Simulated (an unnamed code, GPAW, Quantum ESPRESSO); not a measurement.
# Simulated XPS, UPS and emission spectra of Mg, part 2 of 9

Wanted: projected DOS of Mg, weighted into photoemission and X-ray emission spectra, at several levels of theory.

unnamed code, Quantum ESPRESSO 7.5 and GPAW 26.7.0; DFT, PBE, plane-wave PAW, default files, scalar-relativistic (the session's first sound run).

So far. Step 2 (Self-consistent run, DOS and bands): At the Fermi level the DOS is 1.60 states/eV a cell.

## (3) With PBEsol

This step: DFT, PBEsol, plane-wave PAW, default files, scalar-relativistic (unnamed code).

The run is repeated with PBEsol on the same cell, to see how much the levels hang on the functional.

Input file input.yaml:

```yaml
crystal:
  lattice:
    - [3.1768261656, 0.0, 0.0]
    - [-1.5884130828, 2.7512121628, 0.0]
    - [0.0, 0.0, 10.31886201]
  atoms:
    - { symbol: Mg, position: [0.6666666667, 0.3333333333, 0.75] }
    - { symbol: Mg, position: [0.0, 0.0, 0.5] }
    - { symbol: Mg, position: [0.3333333333, 0.6666666667, 0.25] }
    - { symbol: Mg, position: [0.0, 0.0, 0.0] }
kpoints:
  mp_grid: { grid: [12, 12, 4] }
  band_path:
    path:
      - [[0.0, 0.0, 0.0], [0.5, 0.0, 0.0], [0.333333, 0.333333, 0.0], [0.0, 0.0, 0.0], [0.0, 0.0, 0.5], [0.5, 0.0, 0.5], [0.333333, 0.333333, 0.5], [0.0, 0.0, 0.5]]
      - [[0.5, 0.0, 0.5], [0.5, 0.0, 0.0]]
      - [[0.333333, 0.333333, 0.5], [0.333333, 0.333333, 0.0]]
    npoints: 10
scf:
  occupations: { method: fermi_dirac, width: 0.05 }
  n_extra_bands: 12
hamiltonian:
  xc: pbesol
  pseudopotentials: { kind: paw }
output:
  forces: true
  stress: true
  dos:
    projected: true
    de: 0.05
    e_range: [-28, 12]
    nscf_kmesh: { grid: [24, 24, 6] }
  fatbands: true
```

Started as:

```
dft run input.yaml --threads 4 --pin off --max-ram 8192MiB --backend cpu --events-out ev --progress --plain --runs-dir out
```

Numbers of over 12 decimals in the logs are rounded to 6 here.

The log of the run:

```text
[...]
Crystal: 4 atoms, lattice volume = 90.188 Å³
Basis set: ecut = 420 eV, 1775 PW (Γ), exchange–correlation on 48×48×144 points (8 copies of the dense FFT grid, shifted against one another)
Bands: 32, of which v1, the nominal top of the filled ones, is band 20 counted from 1 (19 counted from 0)
Symmetry: 24 space group operations
[...]
k-points: 57 of 576
[...]
SCF iter   1: F=—  HF=-7648.181637 eV  |F-HF|=—  |Δ(HF+E_count)|=         —  Δρ=2.11e-3  dr2=2.10e-3  ethr=1.77e-3  ⟨swp⟩=6.7  Hψ=8706  notcnv=0  defer=75
[...]
SCF iter   6: F=-7648.178978 eV  HF=-7648.178978 eV  |F-HF|=1.55e-8  |Δ(HF+E_count)|=   1.16e-7  Δρ=4.55e-6  dr2=1.20e-8  ethr=2.50e-10  ⟨swp⟩=9.7  Hψ=8428  notcnv=0
SCF 1 converged in 6 iterations: F = -7648.178978 eV  dr2 = 1.20e-8
[...]
NSCF: frozen V_eff on 93 k-points
[...]
SCF converged after 6 iterations
Free energy (F): -7648.178978 eV
[...]
Internal energy: -7648.162580 eV  (E = F + TS)
E sigma→0 (E₀):  -7648.170779 eV
Entropy (-TS):   -0.016399 eV (-4.100 meV/atom)
Fermi energy:    5.695395 eV
[...]
--- Stress (GPa, compression-positive) ---
        0.232176      -0.000000       0.000000
        0.000000       0.232176       0.000000
        0.000000       0.000000      -0.395052
  P = ⅓ Tr σ = 0.0231 GPa (0.231 kbar)
--- Band table (eV; the first three rows and the last of 57) ---
  k-point 0: bands = [... 16 lower, -1.2523, 0.1576, 0.1578, 4.0425, 4.5110, 10.8229, 10.8322, 16.8224, ... 8 higher]
  k-point 1: bands = [... 16 lower, -1.1635, -0.4562, 0.9404, 2.9883, 5.7177, 8.9837, 12.7928, 16.8463, ... 8 higher]
  k-point 2: bands = [... 16 lower, -0.8975, -0.8975, 1.8870, 1.8870, 7.2762, 7.2762, 14.8440, 14.8440, ... 8 higher]
  k-point 56: bands = [... 16 lower, 5.3516, 5.3516, 5.4579, 5.4579, 5.5777, 5.5777, 7.7192, 7.7192, ... 8 higher]
```

It took 6.9 s on 4 threads of Arm Neoverse V2, shared host; peak memory 0.54 GiB.

Numbers from this step:

| Quantity | Value |
| --- | --- |
| free energy | -7648.1790 eV |
| energy at zero smearing | -7648.1708 eV |
| smearing term TS | 0.01640 eV |
| Fermi energy | 5.695 eV |
| pressure | 0.02310 GPa |
| share of occupied states in no projected shell | 0.2705 of the occupied states in the window |
| DOS at the Fermi level | 1.603 states/eV/cell |

The electronic bands at the labelled points (eV, zero at the Fermi level; # counts the bands kept):

| point | #1 | #2 | #3 | #4 | #5 | #6 | #7 | #8 |
| --- | --- | --- | --- | --- | --- | --- | --- | --- |
| Γ | -7.01 | -5.60 | -5.60 | -1.72 | -1.25 | 5.06 | 5.07 | 11.06 |
| halfway | -5.77 | -4.38 | -4.38 | -0.58 | -0.08 | 3.75 | 4.84 | 5.01 |
| M | -2.17 | -2.15 | -1.10 | -1.07 | -0.52 | -0.48 | 2.77 | 2.94 |
| halfway | -1.78 | -1.76 | -0.72 | -0.69 | -0.12 | -0.10 | 2.59 | 3.14 |
| K | -0.63 | -0.63 | -0.59 | 0.20 | 0.41 | 0.41 | 1.05 | 1.05 |
| halfway | -5.36 | -3.98 | -3.98 | -0.21 | 0.29 | 3.93 | 4.27 | 4.99 |
| Γ | -7.01 | -5.60 | -5.60 | -1.72 | -1.25 | 5.06 | 5.07 | 11.06 |
| halfway | -6.92 | -6.22 | -4.82 | -2.77 | -0.04 | 3.22 | 7.03 | 11.09 |
| A | -6.66 | -6.66 | -3.87 | -3.87 | 1.52 | 1.52 | 9.08 | 9.08 |
| halfway | -5.42 | -5.42 | -2.68 | -2.68 | 2.53 | 2.53 | 4.24 | 4.24 |
| L | -1.89 | -1.89 | -1.77 | -1.77 | 0.68 | 0.68 | 1.14 | 1.14 |
| halfway | -1.51 | -1.51 | -1.38 | -1.38 | 1.04 | 1.04 | 1.46 | 1.46 |
| H | -0.41 | -0.41 | -0.30 | -0.30 | -0.18 | -0.18 | 1.96 | 1.96 |
| halfway | -5.01 | -5.01 | -2.29 | -2.29 | 2.83 | 2.83 | 4.26 | 4.26 |
| A | -6.66 | -6.66 | -3.87 | -3.87 | 1.52 | 1.52 | 9.08 | 9.08 |
| jump to L | -1.89 | -1.89 | -1.77 | -1.77 | 0.68 | 0.68 | 1.14 | 1.14 |
| halfway | -2.09 | -2.07 | -1.45 | -1.42 | -0.01 | 0.02 | 1.96 | 1.97 |
| M | -2.17 | -2.15 | -1.10 | -1.07 | -0.52 | -0.48 | 2.77 | 2.94 |
| jump to H | -0.41 | -0.41 | -0.30 | -0.30 | -0.18 | -0.18 | 1.96 | 1.96 |
| halfway | -0.55 | -0.55 | -0.52 | 0.00 | 0.10 | 0.10 | 1.49 | 1.49 |
| K | -0.63 | -0.63 | -0.59 | 0.20 | 0.41 | 0.41 | 1.05 | 1.05 |

Of the projections kept (Mg s, not projected), the largest for each band there; the rest of the weight can lie on other orbitals:

| point | #1 | #2 | #3 | #4 | #5 | #6 | #7 | #8 |
| --- | --- | --- | --- | --- | --- | --- | --- | --- |
| Γ | Mg s 1.00 | Mg s 0.99 | Mg s 0.99 | not projected 1.00 | Mg s 0.98 | not projected 1.00 | not projected 1.00 | not projected 1.00 |
| M | Mg s 0.57 | Mg s 0.81 | not projected 1.00 | not projected 0.77 | Mg s 0.77 | Mg s 0.94 | not projected 1.00 | not projected 1.00 |
| K | not projected 0.69 | not projected 0.69 | Mg s 0.71 | not projected 1.00 | not projected 1.00 | not projected 1.00 | not projected 0.55 | not projected 0.55 |
| Γ | Mg s 1.00 | Mg s 0.99 | Mg s 0.99 | not projected 1.00 | Mg s 0.98 | not projected 1.00 | not projected 1.00 | not projected 1.00 |
| A | Mg s 1.00 | Mg s 1.00 | Mg s 0.92 | Mg s 0.92 | not projected 0.93 | not projected 0.93 | not projected 1.00 | not projected 1.00 |
| L | not projected 0.56 | not projected 0.56 | Mg s 0.81 | Mg s 0.81 | not projected 0.85 | not projected 0.85 | not projected 0.58 | not projected 0.58 |

The DOS has structure finer than the step of the table below, so its rows give means over 0.5 eV, whole bins alone (the curve runs from -8.47 to 6.83 eV). Peaks (eV: height): total -1.18: 1.82, 0.62: 2.10, 1.73: 2.25, 2.92: 2.34; Mg 3s -2.98: 1.13, 0.53: 0.694; Mg 3p* 1.73: 1.88.

* holds the states left over by the projection beside any projected weight of its own. Table of DOS by E, zero at the Fermi level; means over each step; values in states/eV/cell:

```csv
E (eV),total,Mg 3s,Mg 3p*
-7.5,0,0,0
-7.0,0.102,0.102,6.0e-5
-6.5,0.426,0.426,5.7e-4
-6.0,0.615,0.613,0.00200
-5.5,0.761,0.755,0.00536
-5.0,0.886,0.873,0.0124
-4.5,0.998,0.972,0.0261
-4.0,1.10,1.05,0.0512
-3.5,1.20,1.11,0.0949
-3.0,1.30,1.13,0.167
-2.5,1.42,1.13,0.291
-2.0,1.54,1.05,0.494
-1.5,1.56,0.858,0.697
-1.0,1.72,0.731,0.994
-0.5,1.53,0.544,0.991
0.0,1.63,0.605,1.02
0.5,1.97,0.649,1.32
1.0,1.84,0.413,1.43
1.5,1.86,0.345,1.51
2.0,1.93,0.276,1.65
2.5,2.02,0.317,1.71
3.0,2.17,0.284,1.88
3.5,2.02,0.187,1.83
4.0,2.14,0.206,1.94
4.5,2.18,0.198,1.98
5.0,2.25,0.189,2.06
5.5,2.36,0.171,2.19
6.0,2.43,0.139,2.29
6.5,2.59,0.107,2.49
```

Side by side:

| quantity | this run | base run | difference |
| --- | --- | --- | --- |
| DOS at the Fermi level (states/eV/cell) | 1.603 | 1.6024 | 6.0e-4 |

(Continued in part 3 of 9.)

[Logs are printed without paths, hosts, clocks, repeated set-up lines and the standing remarks that a program may print on its own settings, such as how far it seeks lower states.]

[Hosts, paths, dates, database ids (printed as entryN), source tags and the programs' standing remarks are cut or masked in the printed files.]

[Maps of the electrostatic potential energy from the unnamed code leave out the sawtooth potential of an applied field or a dipole correction, so their vacuum need not be flat; work functions include it.]

[Peak lists hold at most the 14 tallest peaks of each spectrum; further lines can be left out.]
